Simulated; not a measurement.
## Is HfAgGe in the AlB2 type a stable metal?

The plan: relax HfAgGe in the AlB2 type, check its phonons, and, if the lattice is stable, compute its Eliashberg function and ρ(T).

Method: DFT LDA, scalar-relativistic, plane waves, PAW; PAW set soft_1.

The structure was built from a prototype and need not be the compound's stable phase.

## Step 1: Starting point

Symmetry: P-6m2, No. 187, hexagonal system. The conventional cell has a = 4.089 Å, b = 4.089 Å, c = 4.293 Å, α = 90.00°, β = 90.00°, γ = 120.00°. Hf has 6 Ge at 3.19 Å and 6 Ag at 3.19 Å nearest. Nearest to Ge lie 3 Ag at 2.36 Å and 6 Hf at 3.19 Å. Nearest to Ag lie 3 Ge at 2.36 Å and 6 Hf at 3.19 Å. Farther neighbours are not listed.

## Step 2: Rough relaxation

The start is far from rest, so a relaxation with loose thresholds does the first part.

input.yaml

```yaml
crystal:
  lattice:
    - [4.08862, 0.0, 0.0]
    - [-2.04431, 3.54085, 0.0]
    - [0.0, 0.0, 4.29305]
  atoms:
    - { symbol: Hf, position: [0.0, 0.0, 0.0] }
    - { symbol: Ge, position: [0.33333333, 0.66666667, 0.5] }
    - { symbol: Ag, position: [0.66666667, 0.33333333, 0.5] }
kpoints:
  mp_grid: { grid: [6, 6, 6] }
hamiltonian:
  xc: lda
  pseudopotentials: { kind: paw, paw: { folder: soft_1 }, xc_functional: pbe }
scf:
  occupations: { method: gaussian, width: 0.1 }
output:
  forces: true
  stress: true
  eigenvalues: true
relax:
  adjacent_minimum: "off"
  f_tol: 0.05
  max_steps: 80
  cell: { stress_tol: 0.5 }
```

On the command line:

```console
$ dft run input.yaml --threads 4 --pin off --max-ram 12288MiB --backend cpu --events-out ev --progress --plain --runs-dir out
```

Numbers of over 12 decimals in the logs are rounded to 6 here.

Log:

```text
The last accepted step is kept in <dir> (removed where the run ends without a failure and the disk answers)
Engine: dft, x86_64-unknown-linux-gnu
Pseudopotentials: kind: paw
Pseudopotential: Hf, paw, valence charge 26, recommended cutoff 420 eV (normal), soft_1/Hf.paw
Pseudopotential: Ge, paw, valence charge 14, recommended cutoff 420 eV (normal), soft_1/Ge.paw
Pseudopotential: Ag, paw, valence charge 19, recommended cutoff 420 eV (normal), soft_1/Ag.paw
Functional definition: SPW92
  exchange = slater_x
  correlation = pw_c
Crystal: 3 atoms, lattice volume = 62.151 Å³
Basis set: ecut = 420 eV, 1203 PW (Γ)
Bands: 36, of which v1, the nominal top of the filled ones, is band 30 counted from 1 (29 counted from 0)
Symmetry: 12 space group operations
Space group: P-6m2 (ITA 187), of the structure as read, at distance tolerance 4.0e-5 Å
k-points: 28 of 216 (time reversal used)
Non-local potential: Hf, projectors of the file, l = 0: 3, l = 1: 2, l = 2: 2, l = 3: 3
Non-local potential: Ge, projectors of the file, l = 0: 2, l = 1: 2, l = 2: 3, l = 3: 1
Non-local potential: Ag, projectors of the file, l = 0: 3, l = 1: 2, l = 2: 2, l = 3: 1
PAW form: soft (Blöchl's): semilocal exchange-correlation on the pseudo side does not see the compensation charge
PAW frozen core: Hf, regenerated for the run's functional, and the local potential with it (the file was generated under x = pbe(κ = 0.804, μ = 0.219515), c = pbe(β = 0.066725))
PAW frozen core: Ge, regenerated for the run's functional, and the local potential with it (the file was generated under x = pbe(κ = 0.804, μ = 0.219515), c = pbe(β = 0.066725))
PAW frozen core: Ag, regenerated for the run's functional, and the local potential with it (the file was generated under x = pbe(κ = 0.804, μ = 0.219515), c = pbe(β = 0.066725))
PAW one-centre angular grid: Hf, 590 points (default); XC on 64 Gauss nodes
PAW one-centre angular grid: Ge, 590 points (default); XC on 64 Gauss nodes
PAW one-centre angular grid: Ag, 590 points (default); XC on 64 Gauss nodes
Initial density: superposition of atomic densities (chi_scale 0.1, normalization cell, long waves kept (reshape's long-wave potential 0.00 eV rms))
Initial wavefunctions: pseudopotential atomic-orbital guess
Functional: x = slater, c = lda
SCF iter   1: F=—  HF=-27155.787931 eV  |F-HF|=—  |Δ(HF+E_count)|=         —  Δρ=1.92e-1  dr2=3.64e1  ethr=3.10e-3  ⟨swp⟩=4.9  Hψ=3260  notcnv=0
preconditioner: auto → Kerker (q_TF=auto, 2.705 Å⁻¹)  [metal: Δε(μ)=0.009 eV  Ē_g=14.521 eV  σ=0.100 eV  W_gap=0.05  n_scr=20 (ndim 8)  ℏωp=30.9 eV  f_vac=0.000  D(μ)=4.38/eV (n_scr^D=58)]
SCF iter   2: F=—  HF=-27152.565316 eV  |F-HF|=—  |Δ(HF+E_count)|=    3.22e0  Δρ=9.18e-2  dr2=9.84e0  ethr=3.10e-3  ⟨swp⟩=2.0  Hψ=2142  notcnv=0  defer=42
SCF iter   3: F=—  HF=-27151.262048 eV  |F-HF|=—  |Δ(HF+E_count)|=    1.30e0  Δρ=2.98e-2  dr2=1.39e0  ethr=3.10e-3  ⟨swp⟩=2.1  Hψ=1689  notcnv=0  defer=40
SCF iter   4: F=—  HF=-27151.033078 eV  |F-HF|=—  |Δ(HF+E_count)|=   2.29e-1  Δρ=1.52e-2  dr2=3.38e-1  ethr=2.35e-3  ⟨swp⟩=2.0  Hψ=1836  notcnv=0  defer=40
SCF iter   5: F=—  HF=-27150.953997 eV  |F-HF|=—  |Δ(HF+E_count)|=   7.91e-2  Δρ=5.05e-3  dr2=2.40e-2  ethr=5.73e-4  ⟨swp⟩=2.0  Hψ=1571  notcnv=0  defer=40
SCF iter   6: F=—  HF=-27150.944833 eV  |F-HF|=—  |Δ(HF+E_count)|=   9.16e-3  Δρ=1.68e-3  dr2=1.45e-3  ethr=4.08e-5  ⟨swp⟩=2.0  Hψ=1892  notcnv=0  defer=37
SCF iter   7: F=—  HF=-27150.942795 eV  |F-HF|=—  |Δ(HF+E_count)|=   2.04e-3  Δρ=7.74e-4  dr2=4.06e-4  ethr=2.46e-6  ⟨swp⟩=2.0  Hψ=1767  notcnv=0  defer=37
SCF iter   8: F=—  HF=-27150.942700 eV  |F-HF|=—  |Δ(HF+E_count)|=   9.43e-5  Δρ=2.48e-4  dr2=6.73e-5  ethr=6.87e-7  ⟨swp⟩=2.0  Hψ=1570  notcnv=0  defer=37
SCF iter   9: F=—  HF=-27150.942707 eV  |F-HF|=—  |Δ(HF+E_count)|=   6.78e-6  Δρ=8.34e-5  dr2=7.71e-6  ethr=1.14e-7  ⟨swp⟩=2.0  Hψ=1771  notcnv=0  defer=37
SCF iter  10: F=—  HF=-27150.942705 eV  |F-HF|=—  |Δ(HF+E_count)|=   2.21e-6  Δρ=2.54e-5  dr2=6.30e-7  ethr=1.31e-8  ⟨swp⟩=2.0  Hψ=1769  notcnv=0  defer=37
SCF iter  11: F=—  HF=-27150.942705 eV  |F-HF|=—  |Δ(HF+E_count)|=   6.00e-8  Δρ=1.28e-5  dr2=1.05e-7  ethr=1.69e-10  ⟨swp⟩=10.4  Hψ=4379  notcnv=0
SCF iter  12: F=-27150.942705 eV  HF=-27150.942705 eV  |F-HF|=4.23e-9  |Δ(HF+E_count)|=   3.39e-8  Δρ=3.07e-6  dr2=5.93e-9  ethr=1.69e-10  ⟨swp⟩=4.3  Hψ=3476  notcnv=0
SCF 1 converged in 12 iterations: F = -27150.942705 eV  dr2 = 5.93e-9
  greatest PAW one-centre occupation: 1.001 electrons in one spin orbital (limit 2), on the Ag atom at site 2 (counted from 0), in its partial waves of l = 0
relax step   1: F+E_penalty+E_count = -27150.94270470 eV  Δ(F+E_penalty+E_count) = +0.000e0 eV  max|allowed force component| = 2.097e-16 eV/Å  Δτ_max = 0.0000 Å  P = -10.099 GPa  Ω = 62.151 Å³  (12 SCF iters, dr2 threshold 1.00e-7 eV, accepted)
Crystal: 3 atoms, lattice volume = 58.770 Å³
Basis set: ecut = 420 eV, 1177 PW (Γ)
Initial density: handed on by an earlier stage of this run
Initial wavefunctions: those handed on with the density
iter 1 solved again at ethr=1.81e-4 eV; its pass at ethr=3.10e-3 eV (dr2=1.07e-1 eV) is discarded
SCF iter   1: F=—  HF=-27151.395463 eV  |F-HF|=—  |Δ(HF+E_count)|=         —  Δρ=9.85e-3  dr2=1.07e-1  ethr=1.81e-4  ⟨swp⟩=2.0  Hψ=5490  notcnv=0
preconditioner: auto → Resta (q_TF=auto, 2.730 Å⁻¹)  ε∞=4.7  [insulator: Δε(μ)=0.151 eV  Ē_g=17.647 eV  σ=0.100 eV  W_gap=0.69  n_scr=20 (ndim 8)  ℏωp=33.9 eV  f_vac=0.000  D(μ)=1.24/eV (n_scr^D=8)  ε∞_Penn≈4.7]
SCF iter   2: F=—  HF=-27151.372824 eV  |F-HF|=—  |Δ(HF+E_count)|=   2.26e-2  Δρ=3.61e-3  dr2=4.02e-3  ethr=1.81e-4  ⟨swp⟩=2.0  Hψ=1498  notcnv=0
SCF iter   3: F=—  HF=-27151.371912 eV  |F-HF|=—  |Δ(HF+E_count)|=   9.12e-4  Δρ=1.66e-3  dr2=1.11e-3  ethr=6.81e-6  ⟨swp⟩=2.0  Hψ=1662  notcnv=0
SCF iter   4: F=—  HF=-27151.371644 eV  |F-HF|=—  |Δ(HF+E_count)|=   2.68e-4  Δρ=3.93e-4  dr2=8.62e-5  ethr=1.89e-6  ⟨swp⟩=2.0  Hψ=1760  notcnv=0
SCF iter   5: F=—  HF=-27151.371621 eV  |F-HF|=—  |Δ(HF+E_count)|=   2.31e-5  Δρ=1.44e-4  dr2=6.28e-6  ethr=1.46e-7  ⟨swp⟩=2.2  Hψ=1880  notcnv=0
SCF iter   6: F=—  HF=-27151.371615 eV  |F-HF|=—  |Δ(HF+E_count)|=   5.81e-6  Δρ=7.52e-5  dr2=2.47e-6  ethr=1.06e-8  ⟨swp⟩=3.0  Hψ=2261  notcnv=0
SCF iter   7: F=-27151.371615 eV  HF=-27151.371615 eV  |F-HF|=1.29e-7  |Δ(HF+E_count)|=   7.12e-7  Δρ=1.80e-5  dr2=1.34e-7  ethr=5.08e-10  ⟨swp⟩=8.7  Hψ=6191  notcnv=0
SCF 2 converged in 7 iterations: F = -27151.371615 eV  dr2 = 1.34e-7
[...]
SCF iter   4: F=—  HF=-27151.692925 eV  |F-HF|=—  |Δ(HF+E_count)|=   3.12e-4  Δρ=7.15e-4  dr2=3.32e-4  ethr=2.81e-6  ⟨swp⟩=2.2  Hψ=1879  notcnv=0
SCF iter   5: F=—  HF=-27151.692749 eV  |F-HF|=—  |Δ(HF+E_count)|=   1.76e-4  Δρ=2.12e-4  dr2=4.37e-5  ethr=5.63e-7  ⟨swp⟩=3.0  Hψ=2155  notcnv=0
SCF iter   6: F=—  HF=-27151.692743 eV  |F-HF|=—  |Δ(HF+E_count)|=   5.80e-6  Δρ=2.27e-4  dr2=2.64e-5  ethr=7.41e-8  ⟨swp⟩=3.2  Hψ=2406  notcnv=0
SCF iter   7: F=—  HF=-27151.692734 eV  |F-HF|=—  |Δ(HF+E_count)|=   9.33e-6  Δρ=5.24e-5  dr2=1.91e-6  ethr=4.47e-8  ⟨swp⟩=2.1  Hψ=1710  notcnv=0
SCF iter   8: F=—  HF=-27151.692733 eV  |F-HF|=—  |Δ(HF+E_count)|=   6.96e-7  Δρ=2.98e-5  dr2=6.80e-7  ethr=3.24e-9  ⟨swp⟩=2.6  Hψ=1865  notcnv=0
SCF iter   9: F=-27151.692733 eV  HF=-27151.692733 eV  |F-HF|=3.50e-8  |Δ(HF+E_count)|=   2.06e-7  Δρ=1.10e-5  dr2=6.71e-8  ethr=5.08e-10  ⟨swp⟩=9.0  Hψ=5960  notcnv=0
SCF 3 converged in 9 iterations: F = -27151.692733 eV  dr2 = 6.71e-8
relax step   3: F+E_penalty+E_count = -27151.69273284 eV  Δ(F+E_penalty+E_count) = -3.211e-1 eV  max|allowed force component| = 3.516e-16 eV/Å  Δτ_max = 0.0000 Å  P = -3.650 GPa  Ω = 55.966 Å³  energy of the carried Pulay correction = +1.742e-3 eV  (9 SCF iters, dr2 threshold 3.00e-7 eV, accepted)
[...]
relax step   4: F+E_penalty+E_count = -27151.89021382 eV  Δ(F+E_penalty+E_count) = -1.975e-1 eV  max|allowed force component| = 1.295e-16 eV/Å  Δτ_max = 0.0000 Å  P = -0.496 GPa  Ω = 53.622 Å³  energy of the carried Pulay correction = +2.438e-3 eV  (9 SCF iters, dr2 threshold 3.00e-7 eV, accepted)
[...]
relax step   5: F+E_penalty+E_count = -27152.04240928 eV  Δ(F+E_penalty+E_count) = -1.522e-1 eV  max|allowed force component| = 2.652e-16 eV/Å  Δτ_max = 0.0000 Å  P = +1.041 GPa  Ω = 52.100 Å³  energy of the carried Pulay correction = +2.879e-3 eV  (9 SCF iters, dr2 threshold 3.00e-7 eV, accepted)
[...]
relax step   6: F+E_penalty+E_count = -27152.17386043 eV  Δ(F+E_penalty+E_count) = -1.315e-1 eV  max|allowed force component| = 4.564e-16 eV/Å  Δτ_max = 0.0000 Å  P = +2.080 GPa  Ω = 50.819 Å³  energy of the carried Pulay correction = +3.251e-3 eV  (9 SCF iters, dr2 threshold 3.00e-7 eV, accepted)
[...]
relax step   7: F+E_penalty+E_count = -27152.20719417 eV  Δ(F+E_penalty+E_count) = -3.333e-2 eV  max|allowed force component| = 3.701e-17 eV/Å  Δτ_max = 0.0000 Å  P = -0.420 GPa  Ω = 51.167 Å³  energy of the carried Pulay correction = +3.088e-3 eV  (9 SCF iters, dr2 threshold 3.00e-7 eV, accepted)
[...]
relax step   8: F+E_penalty+E_count = -27152.20965183 eV  Δ(F+E_penalty+E_count) = -2.458e-3 eV  max|allowed force component| = 1.665e-16 eV/Å  Δτ_max = 0.0000 Å  P = +0.556 GPa  Ω = 50.678 Å³  energy of the carried Pulay correction = +3.242e-3 eV  (9 SCF iters, dr2 threshold 3.00e-7 eV, accepted)
[...]
relax step   9: F+E_penalty+E_count = -27152.21022026 eV  Δ(F+E_penalty+E_count) = -5.684e-4 eV  max|allowed force component| = 6.785e-17 eV/Å  Δτ_max = 0.0000 Å  P = +0.087 GPa  Ω = 50.788 Å³  energy of the carried Pulay correction = +3.197e-3 eV  (7 SCF iters, dr2 threshold 3.00e-7 eV, accepted)
Initial wavefunctions: pseudopotential atomic-orbital guess (no wavefunctions were taken with the density)
iter 1 solved again at ethr=1.25e-8 eV; its pass at ethr=3.10e-3 eV (dr2=7.40e-6 eV) is discarded
SCF iter   1: F=—  HF=-27152.210455 eV  |F-HF|=—  |Δ(HF+E_count)|=         —  Δρ=4.02e-4  dr2=3.09e-6  ethr=1.25e-8  ⟨swp⟩=3.4  Hψ=6514  notcnv=0
preconditioner: auto → Kerker (q_TF=auto, 2.797 Å⁻¹)  [metal: Δε(μ)=0.021 eV  Ē_g=18.087 eV  σ=0.100 eV  W_gap=0.12  n_scr=20 (ndim 8)  ℏωp=36.5 eV  f_vac=0.000  D(μ)=2.55/eV (n_scr^D=26)]
SCF iter   2: F=—  HF=-27152.210479 eV  |F-HF|=—  |Δ(HF+E_count)|=   2.46e-5  Δρ=2.09e-4  dr2=1.18e-6  ethr=5.24e-9  ⟨swp⟩=2.0  Hψ=1542  notcnv=0
SCF iter   3: F=—  HF=-27152.210487 eV  |F-HF|=—  |Δ(HF+E_count)|=   7.44e-6  Δρ=8.37e-5  dr2=1.87e-7  ethr=1.99e-9  ⟨swp⟩=2.0  Hψ=1349  notcnv=0
SCF iter   4: F=—  HF=-27152.210488 eV  |F-HF|=—  |Δ(HF+E_count)|=   1.36e-6  Δρ=4.76e-6  dr2=6.63e-9  ethr=3.17e-10  ⟨swp⟩=2.2  Hψ=1463  notcnv=0
SCF iter   5: F=-27152.210488 eV  HF=-27152.210488 eV  |F-HF|=9.39e-10  |Δ(HF+E_count)|=   1.22e-9  Δρ=2.27e-6  dr2=1.22e-9  ethr=5.08e-12  ⟨swp⟩=4.7  Hψ=3816  notcnv=0
SCF 10 converged in 5 iterations: F = -27152.210488 eV  dr2 = 1.22e-9
relax step  10: F+E_penalty+E_count = -27152.21048814 eV  Δ(F+E_penalty+E_count) = -2.679e-4 eV  max|allowed force component| = 9.252e-17 eV/Å  Δτ_max = 0.0000 Å  P = +0.100 GPa  Ω = 50.788 Å³  stress off target by 1.49e-1 GPa  SCF on the basis re-selected at this cell (its energy is not comparable with the rows above)  (5 SCF iters)
basis re-selected at this cell: Δ(F+E_penalty+E_count) = -2.679e-4 eV, ΔP = +0.013 GPa vs the last step (what re-selecting the basis moved, of the pressure what is left beyond the Pulay correction that the steps carried, after the strain that the cell walked since its last selection, with what the two solves' SCF thresholds leave and, on support functions, any second-order correction that the steps lacked; it is no measure of the basis error at this ecutwfc). The dense FFT grid was sized anew with the basis: this SCF ran on 30×30×24 points, the steps before it on 30×30×30, so part of this shift can come from that change (see relax.cell in the input reference). [rest of the remark cut]
SCF converged after 5 iterations
Free energy (F): -27152.210488 eV
Harris-Foulkes:  -27152.210488 eV  (|F-HF|=9.39e-10)
Internal energy: -27152.197750 eV  (E = F + TS)
E sigma→0 (E₀):  -27152.204119 eV
Entropy (-TS):   -0.012738 eV (-4.246 meV/atom)
Fermi energy:    18.561332 eV
--- Per-component energies (eV) ---
  E_band       = -271.729113
  E_kinetic    = 972.415590
  E_local      = -9961.944042  (includes V_loc(G=0)·N_el)
  E_nonlocal   = 331.122362
  E_hartree    = 4885.591584
  E_xc         = -496.734935
  E_vxc        = -525.575666  (∫ρ·V_xc dr)
  E_paw        = -13209.905934  (= ΣΔE_a)
  E_vpaw       = -858.931276  (= ΣTr[D̂ρ^β])
  E_aug_tail   = 0.000457  (compensation charges beyond the density's cutoff)
  E_ewald      = -9677.833055
  E_core_change = 5.090222  (= ΣΔE_core)
  E_smearing   = -0.012738  (= −TS)
  E_closure    = 0.000000  (closes the sum)
  Σ components = -27152.210488   (vs F -27152.210488, Δ=0.00e0)
--- Forces (eV/Å), atoms counted from 1 ---
  atom   1  Hf     0.00000000    -0.00000000    -0.00000000
  atom   2  Ge     0.00000000    -0.00000000    -0.00000000
  atom   3  Ag     0.00000000     0.00000000     0.00000000
  max |Σ_I F_I| component: 5.55e-17 eV/Å
--- Stress (GPa, compression-positive) ---
        0.149301       0.000000       0.000000
        0.000000       0.149301       0.000000
        0.000000       0.000000       0.001509
  P = ⅓ Tr σ = 0.1000 GPa (1.000 kbar)
--- Band table (eV; the first three rows and the last of 28) ---
  k-point 0: bands = [... 26 lower, 15.9550, 15.9550, 16.4520, 19.1397, 21.6879, 21.6879, 21.8772, 21.8772, ... 2 higher]
  k-point 1: bands = [... 26 lower, 16.5188, 16.5188, 17.2171, 18.4826, 19.8471, 19.8471, 20.5505, 23.9191, ... 2 higher]
  k-point 2: bands = [... 26 lower, 15.4828, 17.9274, 17.9274, 18.6093, 18.6093, 19.5833, 21.6626, 22.2953, ... 2 higher]
  k-point 27: bands = [... 26 lower, 15.1410, 15.3068, 16.2287, 17.3152, 20.0868, 20.7211, 21.4876, 22.2347, ... 2 higher]
--- Relaxed structure (9 steps of the walk, 9 accepted, 1 SCFs on fresh bases) ---
  F+E_penalty+E_count = -27152.21048814 eV   max|allowed force component| = 9.252e-17 eV/Å   (the final SCF, on the basis selected at the relaxed cell)
  cell:  # Å, volume = 50.7880 Å³
    - [4.362473, 0, 0]
    - [-2.181237, 3.778013, -1.4101488600650457e-17]
    - [0, -1.709713939065058e-17, 3.081521]
  atoms:
    - { symbol: Hf, position: [0, 0, 0] }
    - { symbol: Ge, position: [0.333333, 0.666667, 0.5] }
    - { symbol: Ag, position: [0.666667, 0.333333, 0.5] }
```

Elapsed: 8.3 s, on 4 threads of AMD EPYC 9B45 (Zen 5), shared host; peak memory 0.52 GiB; 29 s of CPU time.

Step by step:

```csv
step,energy less that of the first step (eV),largest force component (eV/Å),pressure (GPa),volume (Å³)
1,0.0000,0.0000,-10.10,62.15
2,-0.4289,0.0000,-6.92,58.77
3,-0.7500,0.0000,-3.65,55.97
4,-0.9475,0.0000,-0.50,53.62
5,-1.0997,0.0000,1.04,52.10
6,-1.2312,0.0000,2.08,50.82
7,-1.2645,0.0000,-0.42,51.17
8,-1.2669,0.0000,0.56,50.68
9,-1.2675,0.0000,0.09,50.79
10*,-1.2678,0.0000,0.10,50.79
```

Relaxation steps marked * repeat the geometry before them on a plane-wave basis chosen anew for their cell, so energy and pressure can jump there.

Forces are held to the 12 operations that the run works with; a distortion that breaks them can't arise in this run.

```csv
cell as run,before,after,change
a (Å),4.089,4.362,+6.7 %
b (Å),4.089,4.362,+6.7 %
c (Å),4.293,3.082,-28.2 %
volume (Å³/atom),20.72,16.93,-18.3 %
```

Final coordinates:

```cif
data_structure
_symmetry_space_group_name_H-M 'P 1'
_symmetry_Int_Tables_number 1
_cell_length_a 4.3625
_cell_length_b 4.3625
_cell_length_c 3.0815
_cell_angle_alpha 90.000
_cell_angle_beta 90.000
_cell_angle_gamma 120.000
_cell_volume 50.79
loop_
_atom_site_label
_atom_site_type_symbol
_atom_site_fract_x
_atom_site_fract_y
_atom_site_fract_z
_atom_site_occupancy
Hf1 Hf 0.00000 0.00000 0.00000 1
Ge2 Ge 0.33333 0.66667 0.50000 1
Ag3 Ag 0.66667 0.33333 0.50000 1
```

This step gave:

```
pressure          : 0.1000 GPa
volume per atom   : 16.93 Å³/atom
metallic on mesh  : yes
gap on the k-mesh : 0 eV
```

The largest force is now zero by symmetry and the largest stress component 0.15 GPa.

## Step 3: Relaxation

The structure is brought to rest under this functional.

input.yaml, the sections that differ from step 2:

```yaml
crystal:
  lattice:
    - [4.3624733854, 0.0, 0.0]
    - [-2.1812366927, 3.7780127751, 0.0]
    - [0.0, 0.0, 3.0815207502]
  atoms:
    - { symbol: Hf, position: [0.0, 0.0, 0.0] }
    - { symbol: Ge, position: [0.3333333333, 0.6666666667, 0.5] }
    - { symbol: Ag, position: [0.6666666667, 0.3333333333, 0.5] }
kpoints:
  mp_grid: { grid: [9, 9, 10] }
relax:
  adjacent_minimum: "off"
  f_tol: 0.005
  max_steps: 80
  cell: { stress_tol: 0.05 }
# hamiltonian, scf, output: as in step 2
```

Log:

```text
[the first part of the log is left out]
  E_paw        = -13209.928194  (= ΣΔE_a)
  E_vpaw       = -858.983258  (= ΣTr[D̂ρ^β])
  E_aug_tail   = 0.000458  (compensation charges beyond the density's cutoff)
  E_ewald      = -9675.595293
  E_core_change = 5.090222  (= ΣΔE_core)
  E_smearing   = -0.009039  (= −TS)
  E_closure    = -0.000000  (closes the sum)
  Σ components = -27152.255913   (vs F -27152.255913, Δ=0.00e0)
[...]
--- Stress (GPa, compression-positive) ---
        0.004615      -0.000000      -0.000000
       -0.000000       0.004615       0.000000
       -0.000000       0.000000      -0.001979
  P = ⅓ Tr σ = 0.0024 GPa (0.024 kbar)
--- Band table (eV; the first three rows and the last of 72) ---
[...]
--- Relaxed structure (4 steps of the walk, 4 accepted, 1 SCFs on fresh bases) ---
[...]
cell:  # Å, volume = 50.8164 Å³
    - [4.358751, 0.0, 0.0]
    - [-2.179376, 3.774789, 0.0]
    - [0.0, 0.0, 3.088508]
  atoms:
    - { symbol: Hf, position: [0, 0, 0.0] }
    - { symbol: Ge, position: [0.333333, 0.666667, 0.500000] }
    - { symbol: Ag, position: [0.666667, 0.333333, 0.500000] }
```

Wall time 6.4 s (4 threads); peak memory 0.56 GiB.

The steps of the relaxation:

```csv
step,energy less that of the first step (eV),largest force component (eV/Å),pressure (GPa),volume (Å³)
1,0.0000,0.0000,0.03,50.79
2,0.0000,0.0000,-0.26,50.91
3,-0.0001,0.0000,0.06,50.80
4,-0.0001,0.0000,0.00,50.82
5,-0.0001,0.0000,0.00,50.82
```

The log counts 1 steps on a newly chosen plane-wave basis, not all of them marked here; energy and pressure can jump at such steps.

```csv
"conventional cell, symmetrised",before,after,change
a (Å),4.362,4.359,-0.1 %
b (Å),4.362,4.359,-0.1 %
c (Å),3.082,3.089,+0.2 %
volume (Å³/atom),16.93,16.94,+0.1 %
```

Final coordinates:

```xyz
3
Lattice="4.3588 0.0000 0.0000 -2.1794 3.7748 0.0000 0.0000 0.0000 3.0885" Properties=species:S:1:pos:R:3 pbc="T T T"
Hf    0.0000    0.0000    0.0000
Ge    0.0000    2.5165    1.5443
Ag    2.1794    1.2583    1.5443
```

Numbers from this step:

- pressure: 0.002417 GPa
- volume per atom: 16.94 Å³/atom

The largest force is now zero by symmetry and the largest stress component 0.0046 GPa.

(Part 1 of 2 ends here.)

[Logs are printed without paths, hosts, clocks, repeated set-up lines and the standing remarks that a program may print on its own settings, such as how far it seeks lower states.]

[Hosts, paths, dates, database ids (printed as entryN), source tags and the programs' standing remarks are cut or masked in the printed files.]
